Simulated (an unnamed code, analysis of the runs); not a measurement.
# Scatterers in a linear C chain, part 4 of 4

Which defect blocks the current most, and in which spin?

unnamed code; DFT RPBE, plane waves, PAW; relaxation of a chain's period (the session's first sound run).

So far, transmission at the energy nearest the Fermi level, one spin: step 5 (transmission, defect one C replaced by Al) 0.468; step 8 (transmission between the leads, defect one C replaced by Cd) 0.160.

## 10. The open system, defect one atom moved sideways, not relaxed

This step: DFT RPBE, plane waves, PAW; transmission of a junction in a chain (unnamed code).

System of this step: linear C chain, one atom moved sideways, not relaxed. The cell holds 16 atoms: 16 C. Cell: a = 7.500 Å, b = 7.500 Å, c = 20.588 Å, α = 90.0°, β = 90.0°, γ = 90.0°. Regions: held atoms, 8 atoms (8 C); free atoms, 8 atoms (8 C). Vacuum lies along a and b. The structure's axis is c.

The transmission is computed for this geometry in the same way.

File input.yaml:

```yaml
crystal:
  lattice:
    - [7.5, 0.0, 0.0]
    - [0.0, 7.5, 0.0]
    - [0.0, 0.0, 20.5876434934]
  atoms:
    - { symbol: C, position: [0.5, 0.5, 0.0] }
    - { symbol: C, position: [0.5, 0.5, 0.0625] }
    - { symbol: C, position: [0.5, 0.5, 0.125] }
    - { symbol: C, position: [0.5, 0.5, 0.1875] }
    - { symbol: C, position: [0.5, 0.5, 0.25] }
    - { symbol: C, position: [0.5, 0.5, 0.3125] }
    - { symbol: C, position: [0.5, 0.5, 0.375] }
    - { symbol: C, position: [0.5, 0.5, 0.4375] }
    - { symbol: C, position: [0.553333333, 0.5, 0.5] }
    - { symbol: C, position: [0.5, 0.5, 0.5625] }
    - { symbol: C, position: [0.5, 0.5, 0.625] }
    - { symbol: C, position: [0.5, 0.5, 0.6875] }
    - { symbol: C, position: [0.5, 0.5, 0.75] }
    - { symbol: C, position: [0.5, 0.5, 0.8125] }
    - { symbol: C, position: [0.5, 0.5, 0.875] }
    - { symbol: C, position: [0.5, 0.5, 0.9375] }
kpoints:
  mp_grid: { grid: [1, 1, 6] }
scf:
  occupations: { method: fermi_dirac, width: 0.05 }
hamiltonian:
  xc: rpbe
output:
  transmission:
    e_range: [-2, 2]
    de: 0.035
    kmesh: [1, 1]
    reduced_basis: true
    leads: [[15, 0]]
  dos: { projected: true, e_range: [-4, 3] }
  write_potential: true
  write_density: true
  volumetric_format: npy
```

Command:

```sh
> dft run input.yaml --threads 4 --pin off --max-ram 8192MiB --backend cpu --events-out ev --progress --plain --runs-dir out
```

Numbers of over 12 decimals in the logs are rounded to 6 here.

What it wrote:

```text
[...]
Crystal: 16 atoms, lattice volume = 1158.055 Å³
Basis set: ecut = 420 eV, 22709 PW (Γ)
Bands: 48, of which v1, the nominal top of the filled ones, is band 32 counted from 1 (31 counted from 0)
Symmetry: 4 space group operations
[...]
k-points: 4 of 6
[...]
SCF iter   1: F=—  HF=-4021.309901 eV  |F-HF|=—  |Δ(HF+E_count)|=         —  Δρ=2.71e-3  dr2=4.25e-2  ethr=1.77e-3  ⟨swp⟩=13.0  Hψ=1377  notcnv=0  defer=18
[...]
SCF iter   7: F=-4021.297979 eV  HF=-4021.297979 eV  |F-HF|=3.15e-9  |Δ(HF+E_count)|=   1.08e-7  Δρ=6.41e-7  dr2=1.21e-8  ethr=1.56e-10  ⟨swp⟩=24.2  Hψ=1167  notcnv=0
SCF 1 converged in 7 iterations: F = -4021.297979 eV  dr2 = 1.21e-8
[...]
transmission: 26 of 156 steps passed
transmission: 52 of 156 steps passed
[...]
transmission: 156 of 156 steps passed
[...]
SCF converged after 7 iterations
Free energy (F): -4021.297979 eV
[...]
Internal energy: -4021.258077 eV  (E = F + TS)
E sigma→0 (E₀):  -4021.278028 eV
Entropy (-TS):   -0.039902 eV (-2.494 meV/atom)
Fermi energy:    -3.768837 eV
[...]
--- Band table (eV) ---
  k-point 0: bands = [... 28 lower, -6.0048, -5.9713, -3.8550, -3.7697, -3.7392, -3.7244, -1.2653, -0.9662, ... 12 higher]
  k-point 1: bands = [... 28 lower, -5.6900, -5.6617, -4.2192, -4.1506, -3.3924, -3.2975, -1.6055, -1.4160, ... 12 higher]
  k-point 2: bands = [... 28 lower, -5.3461, -5.3096, -4.6081, -4.5531, -2.9656, -2.8483, -2.0542, -1.9057, ... 12 higher]
  k-point 3: bands = [... 28 lower, -5.0147, -4.9548, -4.9543, -4.9253, -2.6004, -2.4283, -2.4051, -2.3628, ... 12 higher]
--- Transmission ---
  basis      : 497 plane waves across, 26 finite elements along
  points     : 1, standing for a mesh of 1 x 1
[...]
filled         : 0.1 meV under the level at which it is neutral
    channels       : 2.000000e0 a spin
[...]
junction   : crystal 0 to crystal 0, 0.11 to 19.41 Å
    transmission   : 1.987515e0 a spin
[...]
conductance    : 2.7376e14 S/m² at 300 K (2.7376e14 on every other energy)
[...]
resistance     : 2.2920e-5 Ω µm² beyond half of each lead's own
```

Elapsed: 20 s, on 4 threads of Arm Neoverse V1, shared host; peak memory 1.2 GiB; 66 s of CPU time.

This step gave:

| Quantity | Value |
| --- | --- |
| energy at zero smearing | -4021.2780 eV |
| transmission at the energy nearest the Fermi level, one spin | 1.988 |
| step of the lead's Hamiltonian | 4.1 meV |
| conductance of the junction | 1.987 G₀ |

The transmission, one spin by energy, zero at the Fermi level:

```csv
energy (eV),"transmission, one spin"
-2.000,1.99
-1.790,1.99
-1.615,1.99
-1.405,1.99
-1.195,1.99
-0.985,1.99
-0.810,1.99
-0.600,1.99
-0.390,1.99
-0.215,1.99
-0.005,1.99
0.205,1.99
0.415,1.98
0.590,1.98
0.800,1.97
1.010,1.97
1.185,1.96
1.395,1.95
1.605,1.95
1.815,1.94
```

The open channels of the lead, one spin stays at 2 for energy from -2 to 1.99 eV.

Projected DOS an atom over height of the atomic layer and energy from the Fermi level. Layers: C C C C C C C C C C C C C C C C (hydrogen named only where alone); broadened by a Gaussian of 0.15 eV, since few k-points sample the long cell.

Ten even steps from '_' (0.132 states/eV) to '@' (0.496 states/eV), each cell a mean:
```
______________......____________
__..__..__..__..--..__..__..__..
__::__::........==........::__::
................--..............
..............::--::............
__..__..__..__::::::__..__..__..
................::..............
::..::..::..::::==::::..::..::..
::..::..::..::::--::::..::..::..
::..::::::::::::--::::::::::::..
::..::..::::..::--::..::::..::..
::::::::::::::::==::::::::::::::
::::::::::::::::++::::::::::::::
--::::--::--::--++--::--::--::::
::::::::--::::--==--::::--::::::
::--------------++--------------
--====--==----==**==----==--====
--====--====--==##==--====--====
====--====--==++**++==--====--==
**==--**++--++******++--++**--==
%%++--**##====##@@##====##**--++
++==++++====++**##**++====++++==
```
Columns: height of the atomic layer (Å) from 0 to 19.3; rows upwards: energy from the Fermi level (eV) from -3.98 to 1.47.

The conductance is 1.99 G₀, with 2 channels a spin open in the lead. The lead's Hamiltonian steps by 4.1 meV, which the program lets pass, though it counts in the error estimate.

## 11. Landauer integrals

This step: Landauer integrals over the computed T(E), interpolated linearly between its energies (analysis of the runs above).

This step gave:

```yaml
conductance_at_300_k_interpolated_from_t_e: 1.987 G₀
thermopower_at_300_k: 0.03337 μV/K
lorenz_number_over_l0: 0.9994
```

T(E) held rigid; rough near sharp steps of T(E). The conductance at 300 K by shift of the leads' level:

shift of the leads' level (eV), conductance at 300 K (G₀) and a bar from the least value:
```
    -1.65       1.99 ##############################
    -1.55       1.99 ##############################
    -1.40       1.99 ##############################
    -1.30       1.99 ##############################
    -1.20       1.99 ##############################
    -1.10       1.99 ##############################
    -0.95       1.99 ##############################
    -0.85       1.99 ##############################
    -0.75       1.99 ##############################
    -0.65       1.99 #############################
    -0.50       1.99 #############################
    -0.40       1.99 #############################
    -0.30       1.99 #############################
    -0.15       1.99 ############################
    -0.05       1.99 ############################
     0.05       1.99 ###########################
     0.15       1.99 ###########################
     0.30       1.98 #########################
     0.40       1.98 ########################
     0.50       1.98 #######################
     0.65       1.98 #####################
     0.75       1.97 ####################
     0.85       1.97 ##################
     0.95       1.97 ################
     1.10       1.96 #############
     1.20       1.96 ###########
     1.30       1.96 #########
     1.40       1.95 ######
     1.55       1.95 ###
     1.65       1.94
```

T(E) held rigid; rough near sharp steps of T(E). Thermopower at 300 K against shift of the leads' level:

shift of the leads' level (eV), thermopower at 300 K (μV/K) and a bar:
```
    -1.65      0.002 
    -1.55      0.003 
    -1.40      0.003 
    -1.30      0.003 
    -1.20      0.003 
    -1.10      0.002 
    -0.95      0.003 
    -0.85      0.003 
    -0.75      0.005 
    -0.65      0.006 #
    -0.50      0.010 ##
    -0.40      0.014 ##
    -0.30      0.017 ###
    -0.15      0.025 ####
    -0.05      0.030 #####
     0.05      0.037 ######
     0.15      0.044 ########
     0.30      0.056 ##########
     0.40      0.064 ############
     0.50      0.073 #############
     0.65      0.087 ################
     0.75      0.096 ##################
     0.85      0.104 ###################
     0.95      0.113 #####################
     1.10      0.125 #######################
     1.20      0.132 ########################
     1.30      0.138 ##########################
     1.40      0.145 ###########################
     1.55      0.155 #############################
     1.65      0.161 ##############################
```

The two levels move by half the bias each and T(E) is held rigid. The current from the zero-bias T(E) by bias:

```csv
bias (V),current from the zero-bias T(E) (μA)
0.000,0
0.100,15.4
0.200,30.8
0.300,46.2
0.400,61.6
0.500,77.0
0.600,92.4
0.700,108
0.800,123
0.900,139
1.000,154
1.100,169
1.200,185
1.300,200
1.400,215
1.500,231
1.600,246
1.700,262
1.800,277
1.900,292
2.000,308
```

The thermopower is 0.0334 μV/K. The Lorenz ratio is 1.00, where the Wiedemann-Franz law gives 1. Moving the level by up to 0.1 eV either way gives 0.027 to 0.040 μV/K.

## 12. The same system on other settings

This step: DFT RPBE, plane waves, PAW; transmission of a junction in a chain; changed: output.transmission.e_range = [-0.5, 0.5], output.transmission.de = 0.1, output.transmission.temperature = 900.0 (unnamed code).

System of this step: linear C chain, one C replaced by Al. The cell holds 16 atoms: 15 C and 1 Al. Its edges and angles: a = 7.500 Å, b = 7.500 Å, c = 21.398 Å, α = 90.0°, β = 90.0°, γ = 90.0°. Regions: held atoms, 7 atoms (7 C); free atoms, 9 atoms (8 C and 1 Al). Vacuum lies along a and b. The structure's axis is c.

The atoms of the transmission run (one C replaced by Al) are kept and the input is varied, to see whether the result depends on it. The ELF is not written this time.

File input.yaml:

```yaml
crystal:
  lattice:
    - [7.5, 0.0, 0.0]
    - [0.0, 7.5, 0.0]
    - [0.0, 0.0, 21.3976434934]
  atoms:
    - { symbol: C, position: [0.5, 0.5, 0.0] }
    - { symbol: C, position: [0.5, 0.5, 0.060134085] }
    - { symbol: C, position: [0.5, 0.5, 0.120268171] }
    - { symbol: C, position: [0.5, 0.5, 0.180402256] }
    - { symbol: C, position: [0.5, 0.5, 0.2401784169] }
    - { symbol: C, position: [0.5, 0.5, 0.2988767178] }
    - { symbol: C, position: [0.5, 0.5, 0.3592820437] }
    - { symbol: C, position: [0.5, 0.5, 0.4177891303] }
    - { symbol: Al, position: [0.5, 0.5, 0.5] }
    - { symbol: C, position: [0.5, 0.5, 0.5822108697] }
    - { symbol: C, position: [0.5, 0.5, 0.6407179563] }
    - { symbol: C, position: [0.5, 0.5, 0.7011232822] }
    - { symbol: C, position: [0.5, 0.5, 0.7598215831] }
    - { symbol: C, position: [0.5, 0.5, 0.819597744] }
    - { symbol: C, position: [0.5, 0.5, 0.879731829] }
    - { symbol: C, position: [0.5, 0.5, 0.939865915] }
kpoints:
  mp_grid: { grid: [1, 1, 6] }
scf:
  occupations: { method: fermi_dirac, width: 0.05 }
hamiltonian:
  xc: rpbe
output:
  transmission:
    e_range: [-0.5, 0.5]
    de: 0.1
    kmesh: [1, 1]
    reduced_basis: true
    leads: [[15, 0]]
    temperature: 900.0
  dos: { projected: true, e_range: [-4, 3] }
  write_potential: true
  write_density: true
  volumetric_format: npy
```

What it wrote:

```text
[...]
Crystal: 16 atoms, lattice volume = 1203.617 Å³
Basis set: ecut = 420 eV, 23543 PW (Γ)
Bands: 48, of which v1, the nominal top of the filled ones, is band 32 counted from 1 (31 counted from 0)
Symmetry: 16 space group operations
[...]
k-points: 4 of 6
[...]
SCF iter   1: F=—  HF=-4308.503978 eV  |F-HF|=—  |Δ(HF+E_count)|=         —  Δρ=4.11e-3  dr2=4.16e-1  ethr=1.77e-3  ⟨swp⟩=12.8  Hψ=1373  notcnv=0  defer=14
[...]
SCF iter  12: F=-4308.443011 eV  HF=-4308.443011 eV  |F-HF|=1.73e-9  |Δ(HF+E_count)|=   2.48e-8  Δρ=5.05e-7  dr2=3.56e-9  ethr=1.59e-10  ⟨swp⟩=20.5  Hψ=1050  notcnv=0
SCF 1 converged in 12 iterations: F = -4308.443011 eV  dr2 = 3.56e-9
[...]
transmission: 27 of 162 steps passed
transmission: 54 of 162 steps passed
[...]
transmission: 162 of 162 steps passed
[...]
SCF converged after 12 iterations
Free energy (F): -4308.443011 eV
[...]
Internal energy: -4308.378389 eV  (E = F + TS)
E sigma→0 (E₀):  -4308.410700 eV
Entropy (-TS):   -0.064622 eV (-4.039 meV/atom)
Fermi energy:    -3.528079 eV
[...]
--- Band table (eV) ---
  k-point 0: bands = [... 28 lower, -4.9340, -4.9340, -3.4571, -3.4571, -2.7424, -2.7424, -1.1307, -0.6662, ... 12 higher]
  k-point 1: bands = [... 28 lower, -4.8851, -4.8851, -3.5633, -3.5633, -2.6024, -2.6024, -1.1307, -1.0094, ... 12 higher]
  k-point 2: bands = [... 28 lower, -4.7839, -4.7839, -3.7372, -3.7372, -2.3218, -2.3218, -1.3979, -1.3979, ... 12 higher]
  k-point 3: bands = [... 28 lower, -4.7289, -4.7289, -3.8183, -3.8183, -2.1248, -2.1248, -1.6254, -1.6254, ... 12 higher]
--- Transmission ---
  basis      : 497 plane waves across, 27 finite elements along
  points     : 1, standing for a mesh of 1 x 1
[...]
channels       : 2.000000e0 a spin
    conductance    : none, the energies end too early or step too widely for 900 K: set another output.transmission.e_range or a lower de, or, where they end at an eighth of basis.ecutwfc, a higher one
  junction   : crystal 0 to crystal 0, 0.11 to 20.22 Å
    transmission   : 4.698420e-1 a spin
[...]
```

It took 12 s on 4 threads; peak memory 1.6 GiB; 43 s of CPU time.

Numbers from this step:

| Quantity | Value |
| --- | --- |
| energy at zero smearing | -4308.4107 eV |
| transmission at the energy nearest the Fermi level, one spin | 0.4698 |
| step of the lead's Hamiltonian | 12.1 meV |

Transmission, one spin against energy, zero at the Fermi level:

```csv
energy (eV),"transmission, one spin"
-0.500,0.293
-0.400,0.322
-0.300,0.354
-0.200,0.390
-0.100,0.428
0.000,0.470
0.100,0.514
0.200,0.561
0.300,0.610
0.400,0.660
0.500,0.711
```

The open channels of the lead, one spin stays at 2 for energy from -0.5 to 0.5 eV.

It took 12 s against 18 s for the run it varies; the program gives no conductance for this window, step and temperature, so that result is lost.

The two runs compared:

```csv
quantity,this run,the run it varies,difference
"transmission at the energy nearest the Fermi level, one spin",0.46984,0.46769,0.00215
```

## 13. Summary of results

```yaml
conductance_of_the_perfect_wire: 2.00 G₀
conductance_one_c_replaced_by_al: 0.470 G₀
thermopower_one_c_replaced_by_al: -6.70 μV/K
conductance_one_c_replaced_by_cd: 0.160 G₀
thermopower_one_c_replaced_by_cd: -2.62 μV/K
conductance_one_atom_moved_sideways_not_relaxed: 1.99 G₀
thermopower_one_atom_moved_sideways_not_relaxed: 0.0334 μV/K
```

**Reading.** The lowest conductance comes with one C replaced by Cd (0.160 G₀) and the highest with one atom moved sideways, not relaxed (1.99 G₀). With one C replaced by Al, 24 % of the conductance of that run's own lead (2.00 G₀) is left, so it blocks most of the current. With one C replaced by Cd, 8 % of the conductance of that run's own lead (2.00 G₀) is left, so it blocks most of the current. With one atom moved sideways, not relaxed, 99 % of the conductance of that run's own lead (2.00 G₀) is left, so it scatters little at the Fermi level. Transport is coherent and elastic here: the atoms are frozen, so scattering by vibrations plays no part. The free region is short: held atoms still bear up to 2.0 eV/Å after a relaxation. One term of the program's error estimate for a conductance, of a junction or of the perfect wire, reaches 12 % in this session. A cell with an odd number of electrons ran without spin; a level of the scatterer near the Fermi level could split if spin were allowed. The lead's cell of one atom keeps the chain straight and evenly spaced; a zigzag or dimerised form may lie lower.

[Logs are printed without paths, hosts, clocks, repeated set-up lines and the standing remarks that a program may print on its own settings, such as how far it seeks lower states.]

[Hosts, paths, dates, database ids (printed as entryN), source tags and the programs' standing remarks are cut or masked in the printed files.]
